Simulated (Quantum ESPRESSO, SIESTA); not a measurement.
# bcc Ta: pressure against volume, fitted and tested on a withheld row

System: bcc Ta, 1 Ta in the cell, space group Im-3m.

Method: Kohn-Sham DFT, PBEsol, GBRV 1.5 ultrasoft pseudopotentials, plane waves (Quantum ESPRESSO 7.5). Settings shared by all rows: setting pp gbrv-pbesol-1.5, setting xc PBEsol, setting ecut 45, setting ecutrho 270, setting stress on, setting alpha 0.3, setting mix plain, setting width 0.1, setting sym 1, setting ε 1.00e-8, setting k (13, 13, 13), 13×13×13 k-mesh.

Each row is one run; the cell is scaled evenly and the fractional positions agree within 0.0002.

The table, with one value held back (times on 2 MPI ranks of Arm Neoverse V2, shared host):

| volume (Å³/atom) | pressure (GPa) | time |
| --- | --- | --- |
| 16.833 | 10.19 | 3.7 s |
| 17.199 | 5.15 | 3.8 s |
| 17.565 | 0.54 | 3.8 s |
| 17.931 | -3.70 | 3.8 s |
| 18.297 | -7.54 | 3.8 s |
| 18.663 | -11.05 | 3.9 s |
| 19.029 | -14.22 | 3.9 s |
| 19.395 | ? | 3.9 s |
| 19.761 | -19.68 | 4 s |

**Question.** What pressure should the row at volume = 19.395 Å³/atom hold? Fit a suitable law to the other rows.

**Law.** The bulk modulus is B = −dP/d ln V, and it changes with volume, so the pressure is fitted as a parabola in u = ln(V/18.297). In symbols, P = c0 + c1 u + c2 u², with pressure in GPa.

**Fit.** Least squares on 8 rows gives c0 = -7.5435, c1 = -183.97 and c2 = 342.869.

| volume (Å³/atom) | u | computed | fit | computed − fit |
| --- | --- | --- | --- | --- |
| 16.833 | -0.083396 | 10.19 | 10.183 | 0.007 |
| 17.199 | -0.061886 | 5.15 | 5.155 | -0.005 |
| 17.565 | -0.040829 | 0.54 | 0.539 | 0.001 |
| 17.931 | -0.020206 | -3.70 | -3.686 | -0.014 |
| 18.297 | 0 | -7.54 | -7.543 | 0.003 |
| 18.663 | 0.019806 | -11.05 | -11.053 | 0.003 |
| 19.029 | 0.039227 | -14.22 | -14.233 | 0.013 |
| 19.761 | 0.076973 | -19.68 | -19.673 | -0.007 |

At V = 18.297, where u = 0, the slope gives B = −dP/d ln V = 184 GPa. The fit crosses zero pressure at u = -0.0383, V = 17.61 Å³/atom.

The printed pressures lie about 0.94 GPa under −dE/dV of the same runs, a sign of an unconverged basis, so the zero of this fit need not be the minimum of the energy.

**Prediction.** At volume = 19.395 Å³/atom, u = 0.058278, so the law predicts -17.100 GPa. The computed value is -17.10 GPa, within one unit of its last digit of the prediction. The row lies between fitted rows, so this is an interpolation. The miss is of the size of the rounding of the printed values.

[Hosts, paths, dates, database ids (printed as entryN), source tags and the programs' standing remarks are cut or masked in the printed files.]
